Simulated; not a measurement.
# Random alloy of the diamond Si-C (dilute carbon) line, x = 0.0312 (64 atoms): support functions against a reference

Aim: test how closely localised support functions follow the reference on random alloy of the diamond Si-C (dilute carbon) line, x = 0.0312 (64 atoms), and at what cost. A setting counts as converged where the r.m.s. difference of forces stays under 1 % of the r.m.s. force.

Calculated with an electronic-structure code; Kohn-Sham DFT, PBE, PAW (set soft_2), plane waves.

**1. The starting structure**

The cell holds 64 atoms: 62 Si and 2 C. Its edges and angles: a = 10.820 Å, b = 10.820 Å, c = 10.820 Å, α = 90.0°, β = 90.0°, γ = 90.0°. It derives from Si (diamond Si-C (dilute carbon)) and C, repeated 2×2×2. Diamond Si-C (dilute carbon): 64 atoms, 2 of 64 Si sites given to C at random, cell and internal coordinates interpolated linearly between the end members (Vegard's rule); not relaxed, displaced by a Gaussian of 0.02 Å. Lattice constants are starting values near those of PBE.

Limits known from the start: The host structure and its lattice constant were typed by rule, without a check against the phase diagram. Sampling is at Γ alone, for a cell whose shortest periodic width is 11 Å.

**2. Plane-wave single point**

The first run uses the default basis; a harder plane-wave run follows as the reference for the support functions.

input.yaml reads:

```yaml
crystal:
  lattice:
    - [10.82026, 0.0, 0.0]
    - [0.0, 10.82026, 0.0]
    - [0.0, 0.0, 10.82026]
  atoms:
    - { symbol: Si, position: [0.003, 0.99887, 0.99902] }
    - { symbol: Si, position: [0.12302, 0.1266, 0.12075] }
    - { symbol: Si, position: [0.00323, 0.24859, 0.25059] }
    - { symbol: Si, position: [0.12454, 0.3777, 0.37119] }
    - { symbol: Si, position: [0.2494, 0.99929, 0.2521] }
    - { symbol: Si, position: [0.37297, 0.12468, 0.37338] }
    - { symbol: Si, position: [0.25008, 0.25108, 0.99797] }
    - { symbol: Si, position: [0.37712, 0.37667, 0.12593] }
    - { symbol: Si, position: [0.00167, 0.99874, 0.49977] }
    - { symbol: Si, position: [0.12327, 0.1245, 0.62598] }
    - { symbol: Si, position: [0.99872, 0.24927, 0.74873] }
    - { symbol: Si, position: [0.12344, 0.37376, 0.87498] }
    - { symbol: Si, position: [0.24793, 0.00043, 0.75307] }
    - { symbol: Si, position: [0.37637, 0.12465, 0.87336] }
    - { symbol: Si, position: [0.24862, 0.25313, 0.50009] }
    - { symbol: Si, position: [0.37382, 0.37535, 0.62888] }
    - { symbol: Si, position: [0.00022, 0.50114, 0.00055] }
    - { symbol: Si, position: [0.12435, 0.62289, 0.12435] }
    - { symbol: C, position: [0.99961, 0.75108, 0.25155] }
    - { symbol: Si, position: [0.12672, 0.87553, 0.37664] }
    - { symbol: Si, position: [0.24861, 0.50232, 0.25095] }
    - { symbol: Si, position: [0.37445, 0.6259, 0.37486] }
    - { symbol: Si, position: [0.25209, 0.75281, 0.00404] }
    - { symbol: Si, position: [0.37242, 0.87233, 0.12407] }
    - { symbol: Si, position: [0.0003, 0.50162, 0.50058] }
    - { symbol: Si, position: [0.12126, 0.62443, 0.62653] }
    - { symbol: Si, position: [0.00043, 0.75141, 0.74959] }
    - { symbol: Si, position: [0.12463, 0.87534, 0.87576] }
    - { symbol: Si, position: [0.25037, 0.50022, 0.74876] }
    - { symbol: Si, position: [0.3757, 0.62523, 0.87709] }
    - { symbol: Si, position: [0.25222, 0.75034, 0.49931] }
    - { symbol: Si, position: [0.37382, 0.87578, 0.62514] }
    - { symbol: Si, position: [0.49936, 8.0e-05, 0.99885] }
    - { symbol: Si, position: [0.62629, 0.12417, 0.12726] }
    - { symbol: Si, position: [0.50075, 0.2511, 0.24798] }
    - { symbol: Si, position: [0.62531, 0.37637, 0.37324] }
    - { symbol: Si, position: [0.74951, 6.0e-05, 0.24746] }
    - { symbol: Si, position: [0.87558, 0.12656, 0.37341] }
    - { symbol: Si, position: [0.75065, 0.24757, 0.99993] }
    - { symbol: Si, position: [0.87201, 0.37707, 0.12576] }
    - { symbol: Si, position: [0.49995, 0.99857, 0.50235] }
    - { symbol: Si, position: [0.62864, 0.12157, 0.62728] }
    - { symbol: Si, position: [0.50301, 0.25062, 0.74778] }
    - { symbol: Si, position: [0.6266, 0.37467, 0.87388] }
    - { symbol: Si, position: [0.74773, 0.00102, 0.75147] }
    - { symbol: Si, position: [0.87385, 0.12596, 0.87288] }
    - { symbol: Si, position: [0.75148, 0.25009, 0.49966] }
    - { symbol: Si, position: [0.87481, 0.37661, 0.62639] }
    - { symbol: Si, position: [0.50098, 0.50025, 0.00014] }
    - { symbol: C, position: [0.62614, 0.62543, 0.12626] }
    - { symbol: Si, position: [0.49943, 0.7455, 0.25192] }
    - { symbol: Si, position: [0.62904, 0.87582, 0.37481] }
    - { symbol: Si, position: [0.74975, 0.49978, 0.25003] }
    - { symbol: Si, position: [0.87293, 0.62404, 0.37316] }
    - { symbol: Si, position: [0.75046, 0.74945, 0.00092] }
    - { symbol: Si, position: [0.87468, 0.87682, 0.12539] }
    - { symbol: Si, position: [0.50405, 0.49649, 0.4988] }
    - { symbol: Si, position: [0.62667, 0.62967, 0.62454] }
    - { symbol: Si, position: [0.50008, 0.74958, 0.75246] }
    - { symbol: Si, position: [0.62447, 0.87626, 0.87441] }
    - { symbol: Si, position: [0.74765, 0.50058, 0.75093] }
    - { symbol: Si, position: [0.87739, 0.6248, 0.87386] }
    - { symbol: Si, position: [0.75104, 0.75044, 0.50052] }
    - { symbol: Si, position: [0.87486, 0.87714, 0.62568] }
kpoints:
  mp_grid: { grid: [1, 1, 1] }
hamiltonian:
  xc: pbe
scf:
  occupations: { method: fixed }
output:
  forces: true
  stress: true
  populations: true
  dos:
    method: { smearing: { sigma: 0.1 } }
    de: 0.1
    projected: { site_lists: { C: [C], Si: [Si] } }
  eigenvalues: true
  write_density: true
  write_potential: true
  volumetric_format: npy
  elf: true
```

Started as:

```
$ dft run input.yaml --threads 4 --pin off --max-ram 8192MiB --backend cpu --events-out ev --progress --plain --runs-dir out
```

Numbers of over 12 decimals in the logs are rounded to 6 here.

Output:

```text
Engine: dft, aarch64-unknown-linux-gnu
Pseudopotentials: kind: paw
Pseudopotential: Si, paw, valence charge 4, recommended cutoff 420 eV (normal), Si.paw
Pseudopotential: C, paw, valence charge 4, recommended cutoff 420 eV (normal), C.paw
[... 5 lines on functional and potentials left out ...]
Crystal: 64 atoms, lattice volume = 1266.815 Å³
Basis set: ecut = 420 eV, 24837 PW (Γ), exchange–correlation on 150×150×150 points (8 copies of the dense FFT grid, shifted against one another)
Bands: 192, of which v1, the nominal top of the filled ones, is band 128 counted from 1 (127 counted from 0)
Symmetry: 1 space group operations
Space group: P1 (ITA 1), of the structure as read, at distance tolerance 1.1e-4 Å
k-points: 1
[... 5 lines on functional and potentials left out ...]
Initial density: superposition of atomic densities (neutral atoms: chi_scale 0, normalization atom), corrected by the library's trained network
Initial wavefunctions: pseudopotential atomic-orbital guess
Functional: x = pbe(κ = 0.804, μ = 0.219515), c = pbe(β = 0.066725)
SCF iter   1: F=—  HF=-39908.087637 eV  |F-HF|=—  |Δ(HF+E_count)|=         —  Δρ=2.51e-3  dr2=1.39e-1  ethr=1.77e-3  ⟨swp⟩=5.0  Hψ=711  notcnv=0  defer=60
preconditioner: auto → Resta (q_TF=auto, 2.090 Å⁻¹)  ε∞=5.4  [insulator: Δε(μ)=0.398 eV  Ē_g=7.991 eV  n_scr=178 (ndim 8)  ℏωp=16.7 eV  f_vac=0.000  ε∞_Penn≈5.4]
SCF iter   2: F=—  HF=-39908.065519 eV  |F-HF|=—  |Δ(HF+E_count)|=   2.21e-2  Δρ=1.50e-3  dr2=4.82e-2  ethr=5.42e-5  ⟨swp⟩=1.0  Hψ=221  notcnv=0  defer=60
SCF iter   3: F=—  HF=-39908.056681 eV  |F-HF|=—  |Δ(HF+E_count)|=   8.84e-3  Δρ=3.68e-4  dr2=2.93e-3  ethr=1.88e-5  ⟨swp⟩=2.0  Hψ=220  notcnv=0  defer=62
SCF iter   4: F=—  HF=-39908.057274 eV  |F-HF|=—  |Δ(HF+E_count)|=   5.93e-4  Δρ=2.68e-4  dr2=1.53e-3  ethr=1.15e-6  ⟨swp⟩=2.0  Hψ=258  notcnv=0  defer=60
SCF iter   5: F=—  HF=-39908.057302 eV  |F-HF|=—  |Δ(HF+E_count)|=   2.80e-5  Δρ=8.69e-5  dr2=1.19e-4  ethr=5.96e-7  ⟨swp⟩=2.0  Hψ=239  notcnv=0  defer=58
SCF iter   6: F=—  HF=-39908.057500 eV  |F-HF|=—  |Δ(HF+E_count)|=   1.98e-4  Δρ=2.25e-5  dr2=1.17e-5  ethr=4.64e-8  ⟨swp⟩=2.0  Hψ=262  notcnv=0  defer=58
SCF iter   7: F=—  HF=-39908.056859 eV  |F-HF|=—  |Δ(HF+E_count)|=   6.41e-4  Δρ=9.84e-6  dr2=2.23e-6  ethr=4.58e-9  ⟨swp⟩=2.0  Hψ=262  notcnv=0  defer=58
SCF iter   8: F=-39908.056859 eV  HF=-39908.056859 eV  |F-HF|=1.36e-7  |Δ(HF+E_count)|=   1.93e-7  Δρ=2.76e-6  dr2=7.85e-8  ethr=3.91e-11  ⟨swp⟩=28.0  Hψ=2193  notcnv=0
SCF 1 converged in 8 iterations: F = -39908.056859 eV  dr2 = 7.85e-8
  greatest PAW one-centre occupation: 0.637 electrons in one spin orbital (limit 2), on the C atom at site 18 (counted from 0), in its partial waves of l = 0
SCF converged after 8 iterations
Free energy (F): -39908.056859 eV
Harris-Foulkes:  -39908.056859 eV  (|F-HF|=1.36e-7)
Internal energy: -39908.056859 eV  (E = F + TS)
E sigma→0 (E₀):  -39908.056859 eV
Fermi energy:    6.245073 eV
--- Per-component energies (eV) ---
  E_band       = 294.644522
  E_kinetic    = 2681.066008
  E_local      = -1941.727351  (includes V_loc(G=0)·N_el)
  E_nonlocal   = 1661.662450
  E_hartree    = 536.831333
  E_xc         = -3513.217253
  E_vxc        = -3011.587069  (∫ρ·V_xc dr)
  E_paw        = -31993.532840  (= ΣΔE_a)
  E_vpaw       = -168.431266  (= ΣTr[D̂ρ^β])
  E_aug_tail   = 0.000379  (compensation charges beyond the density's cutoff)
  E_ewald      = -7339.139585
  E_smearing   = -0.000000  (= −TS)
  E_closure    = 0.000000  (closes the sum)
  Σ components = -39908.056859   (vs F -39908.056859, Δ=0.00e0)
--- Forces (eV/Å), atoms counted from 1 ---
  atom   1  Si    -0.71745258     0.16844070    -0.08920015
  atom   2  Si     0.61544667    -0.24424629     0.47107113
  atom   3  Si    -0.56626033     0.41081360    -0.35793551
  atom   4  Si     0.03402035    -0.14190143     0.64064118
  atom   5  Si    -0.25896609     0.09696840    -0.70800038
  atom   6  Si     0.40727211     0.24367395     0.48777491
  atom   7  Si     0.31103057     0.01361942     0.11451073
  atom   8  Si    -0.40460717     0.06413522    -0.17982563
  atom   9  Si    -0.38858393     0.20870130    -0.09964422
  atom  10  Si     0.33912377     0.11723424    -0.20837033
  atom  11  Si    -0.01453750     0.17949521     0.09520228
  atom  12  Si     0.17010542     0.23801874    -0.15422169
  atom  13  Si     0.19405802     0.00651875    -0.42409528
  atom  14  Si    -0.00221211     0.28215060     0.07596822
[...]
atom  63  Si     0.33080219     0.24064816    -0.21877318
  atom  64  Si    -0.03991375    -0.08601478    -0.00491217
  max |Σ_I F_I| component: 1.56e-5 eV/Å
--- Stress (GPa, compression-positive) ---
        1.730586       0.135758      -0.142986
        0.135758       1.762300       0.241762
       -0.142986       0.241762       1.769413
  P = ⅓ Tr σ = 1.7541 GPa (17.541 kbar)
--- Band table (eV) ---
  k-point 0: bands = ["-5.8116", "-4.7788", "-4.7616", "-4.7362", [... 176 levels ...], "10.4655", "10.5195", "10.5659", "10.5950", "10.6278", "10.6429", "10.7239", "10.7502", "10.7806", "10.7983", "10.8398", "10.8653"]
--- Löwdin populations: 64 sites ---
  site symbol       q [e]
     0     Si      3.9695
     1     Si      3.9648
     2     Si      3.9667
[...]
63     Si      3.9613
  spilling = 0.009290 (of n_electrons = 256.000000)
```

Run time: 9 s. Hardware: 4 threads of Arm Neoverse V2, shared host; peak memory 1.1 GiB.

Numbers from this run:

| Item | Value |
| --- | --- |
| free energy | -39908.0569 eV |
| free energy per atom | -623.5634 eV/atom |
| SCF cycles | 8 |
| pressure | 1.754 GPa |
| r.m.s. force component | 0.6207 eV/Å |
| longest force | 2.829 eV/Å |
| Fermi energy | 6.245 eV |
| gap (highest filled to lowest empty level) | 0.3643 eV |
| spilling of the projection | 0.00929 |

The r.m.s. force component of 0.62 eV/Å and the pressure of 1.8 GPa set the scale for the differences below.

**3. Plane waves at 750 eV (750 eV)**

The grid of the support functions holds more waves than the default cutoff, so they are judged against a harder plane-wave run.

input.yaml, the sections that differ from step 2:

```yaml
output:
  forces: true
  eigenvalues: true
basis:
  ecutwfc: "750 eV"
# crystal, kpoints, hamiltonian, scf: as in step 2
```

Output:

```text
[...]
Crystal: 64 atoms, lattice volume = 1266.815 Å³
Basis set: ecut = 750 eV, 58893 PW (Γ), exchange–correlation on 200×200×200 points (8 copies of the dense FFT grid, shifted against one another)
Bands: 192, of which v1, the nominal top of the filled ones, is band 128 counted from 1 (127 counted from 0)
Symmetry: 1 space group operations
[...]
k-points: 1
[...]
SCF iter   1: F=—  HF=-39908.109944 eV  |F-HF|=—  |Δ(HF+E_count)|=         —  Δρ=2.52e-3  dr2=1.39e-1  ethr=1.77e-3  ⟨swp⟩=5.0  Hψ=712  notcnv=0  defer=59
[...]
SCF iter   3: F=—  HF=-39908.078821 eV  |F-HF|=—  |Δ(HF+E_count)|=   8.69e-3  Δρ=4.00e-4  dr2=3.51e-3  ethr=1.88e-5  ⟨swp⟩=2.0  Hψ=220  notcnv=0  defer=18
automatic band count: iteration 3 solves 148 bands in place of 192: the levels show a gap, and the empty bands left out lie too high to hold charge; the band table lists the bands solved (type scf.n_extra_bands for more)
SCF iter   4: F=—  HF=-39908.079195 eV  |F-HF|=—  |Δ(HF+E_count)|=   3.74e-4  Δρ=2.60e-4  dr2=1.38e-3  ethr=1.37e-6  ⟨swp⟩=2.0  Hψ=257  notcnv=0  defer=18
[...]
SCF iter   8: F=-39908.078844 eV  HF=-39908.078844 eV  |F-HF|=1.26e-7  |Δ(HF+E_count)|=   1.28e-7  Δρ=2.33e-6  dr2=5.85e-8  ethr=3.91e-11  ⟨swp⟩=14.0  Hψ=860  notcnv=0
SCF 1 converged in 8 iterations: F = -39908.078844 eV  dr2 = 5.85e-8
[...]
SCF converged after 8 iterations
Free energy (F): -39908.078844 eV
[...]
Internal energy: -39908.078844 eV  (E = F + TS)
E sigma→0 (E₀):  -39908.078844 eV
Fermi energy:    6.244919 eV
[...]
Σ components = -39908.078844   (vs F -39908.078844, Δ=0.00e0)
--- Forces (eV/Å), atoms counted from 1 ---
  atom   1  Si    -0.71745448     0.16851372    -0.08923524
  atom   2  Si     0.61547393    -0.24426427     0.47111898
  atom   3  Si    -0.56627852     0.41082478    -0.35795630
  atom   4  Si     0.03402016    -0.14193777     0.64069596
[...]
atom  64  Si    -0.03988495    -0.08606361    -0.00492672
  max |Σ_I F_I| component: 9.07e-6 eV/Å
--- Band table (eV) ---
[...]
```

It took 11 s on 4 threads; peak memory 2.2 GiB.

Forces differ from the reference by 0.058 meV/Å r.m.s., 0.0094 % of their size, well within a tolerance of 1 %; the energy by -0.34 meV/atom.

**4. Support functions medium**

With localised support functions most steps grow linearly with size, though the diagonalisation grows faster unless the density matrix is cut; this run measures error and cost at this size. Besides, the program derives a nominal cutoff of 420 eV for this run, against the reference's 750.

This step: Kohn-Sham DFT, PBE, PAW (set soft_2), localised support functions (medium).

input.yaml, the sections that differ from step 3:

```yaml
scf:
  occupations: { method: fixed }
  eigensolver: { kind: { support_functions: { accuracy: medium } } }
  max_iter: 150
# crystal, kpoints, hamiltonian, output: as in step 3
# basis: removed
```

Output:

```text
Warning: scf.eigensolver.kind.support_functions: disabling space-group detection — the functions' gradient is summed over unrotated k-points, so no spatial operation reduces the k-mesh or symmetrises the density; time reversal is kept, so that k and −k are solved as one point where they differ and the mesh holds both, and exact exchange and, on two spinor components, a DFT+U term hold to it where the run has them: [...]
settings of this run that can trade accuracy for cost: scf.eigensolver.kind.support_functions [...]
[...]
Crystal: 64 atoms, lattice volume = 1266.815 Å³
Basis set: ecut = 420 eV, 24837 PW (Γ), exchange–correlation on 150×150×150 points (8 copies of the dense FFT grid, shifted against one another)
Bands: 154, of which v1, the nominal top of the filled ones, is band 128 counted from 1 (127 counted from 0)
Symmetry: 1 space group operations
k-points: 1
[...]
SCF iter   1: F=—  HF=-39900.117485 eV  |F-HF|=—  |Δ(HF+E_count)|=         —  Δρ=4.17e-2  dr2=2.28e1  ethr=1.00e-1
[...]
SCF iter   9: F=—  HF=-39908.074571 eV  |F-HF|=—  |Δ(HF+E_count)|=   7.95e-4  Δρ=1.70e-5  dr2=4.17e-6  ethr=5.88e-8  κ⁻¹=5.8e-7(r=7)
SCF iter  10: F=-39908.075179 eV  HF=-39908.075179 eV  |F-HF|=2.83e-7  |Δ(HF+E_count)|=   6.08e-4  Δρ=8.04e-6  dr2=1.28e-6  ethr=1.63e-9
SCF 1 converged in 10 iterations: F = -39908.080392 eV  dr2 = 1.28e-6
[...]
SCF converged after 10 iterations
Stability not checked: this state was not tested for a lower state beside it, because the mixer in use, unlike msr1, does not test its closes by its own steps (another_mixer; see scf.mixing.algorithm and scf.lower_state_search)
Free energy (F): -39908.080392 eV
[...]
Internal energy: -39908.080392 eV  (E = F + TS)
E sigma→0 (E₀):  -39908.080392 eV
Fermi energy:    6.244941 eV
[...]
Σ components = -39908.080392   (vs F -39908.080392, Δ=0.00e0)
--- Forces (eV/Å), atoms counted from 1 ---
  atom   1  Si    -0.71744015     0.16854959    -0.08929267
  atom   2  Si     0.61547320    -0.24439539     0.47115779
  atom   3  Si    -0.56625780     0.41092045    -0.35793554
  atom   4  Si     0.03405774    -0.14209163     0.64083362
[...]
atom  64  Si    -0.03985963    -0.08598689    -0.00488688
  max |Σ_I F_I| component: 4.04e-4 eV/Å
--- Band table (eV) ---
[...]
```

It took 39 s on 4 threads; peak memory 2.1 GiB.

The program notes that the band table was not solved further than the SCF left it and it switched symmetry off.

Keys that differ from the reference: basis.ecutwfc removed, support_functions.accuracy = "medium" and scf.max_iter = 150.

Forces differ from the reference by 0.084 meV/Å r.m.s., 0.014 % of their size, well within a tolerance of 1 %. It took 3.6 times the reference's time (shared host, so rough). The two runs also began from different starting densities, which bears on cycles and time.

**5. Support functions low**

The cell is solved in localised support functions. Besides, the program derives a nominal cutoff of 420 eV for this run, against the reference's 750.

This step: Kohn-Sham DFT, PBE, PAW (set soft_2), localised support functions (low).

input.yaml, the sections that differ from step 4:

```yaml
scf:
  occupations: { method: fixed }
  eigensolver: { kind: { support_functions: { accuracy: low } } }
  max_iter: 150
# crystal, kpoints, hamiltonian, output: as in step 4
```

Output:

```text
[...]
Crystal: 64 atoms, lattice volume = 1266.815 Å³
Basis set: ecut = 420 eV, 24837 PW (Γ), exchange–correlation on 150×150×150 points (8 copies of the dense FFT grid, shifted against one another)
Bands: 154, of which v1, the nominal top of the filled ones, is band 128 counted from 1 (127 counted from 0)
Symmetry: 1 space group operations
k-points: 1
[...]
SCF iter   1: F=—  HF=-39900.117485 eV  |F-HF|=—  |Δ(HF+E_count)|=         —  Δρ=4.17e-2  dr2=2.28e1  ethr=1.00e-1
[...]
SCF iter   8: F=—  HF=-39908.073776 eV  |F-HF|=—  |Δ(HF+E_count)|=   1.33e-3  Δρ=7.62e-5  dr2=1.50e-4  ethr=7.28e-8  κ⁻¹=4.3e-6(r=6)
SCF iter   9: F=-39908.074571 eV  HF=-39908.074571 eV  |F-HF|=4.79e-7  |Δ(HF+E_count)|=   7.95e-4  Δρ=1.70e-5  dr2=4.17e-6  ethr=5.88e-8
SCF 1 converged in 9 iterations: F = -39908.080392 eV  dr2 = 4.17e-6
[...]
SCF converged after 9 iterations
[...]
Free energy (F): -39908.080392 eV
[...]
Internal energy: -39908.080392 eV  (E = F + TS)
E sigma→0 (E₀):  -39908.080392 eV
Fermi energy:    6.244780 eV
[...]
Σ components = -39908.080392   (vs F -39908.080392, Δ=0.00e0)
--- Forces (eV/Å), atoms counted from 1 ---
  atom   1  Si    -0.71751119     0.16858734    -0.08927663
  atom   2  Si     0.61549534    -0.24440341     0.47116430
  atom   3  Si    -0.56623693     0.41092412    -0.35797792
  atom   4  Si     0.03404674    -0.14212915     0.64087030
[...]
atom  64  Si    -0.03983259    -0.08594391    -0.00488187
  max |Σ_I F_I| component: 2.58e-4 eV/Å
--- Band table (eV) ---
[...]
```

Elapsed: 35 s, on 4 threads; peak memory 2.1 GiB; 2.2 min of CPU time.

Keys that differ from the reference: basis.ecutwfc removed, support_functions.accuracy = "low" and scf.max_iter = 150.

Forces differ from the reference by 0.14 meV/Å r.m.s., 0.023 % of their size, well within a tolerance of 1 %. It took 3.2 times the reference's time (shared host, so rough). The two runs also began from different starting densities, which bears on cycles and time.

[end of part 1 of 3]

[Logs are printed without paths, hosts, clocks, repeated set-up lines and the standing remarks that a program may print on its own settings, such as how far it seeks lower states.]

[Hosts, paths, dates, database ids (printed as entryN), source tags and the programs' standing remarks are cut or masked in the printed files.]
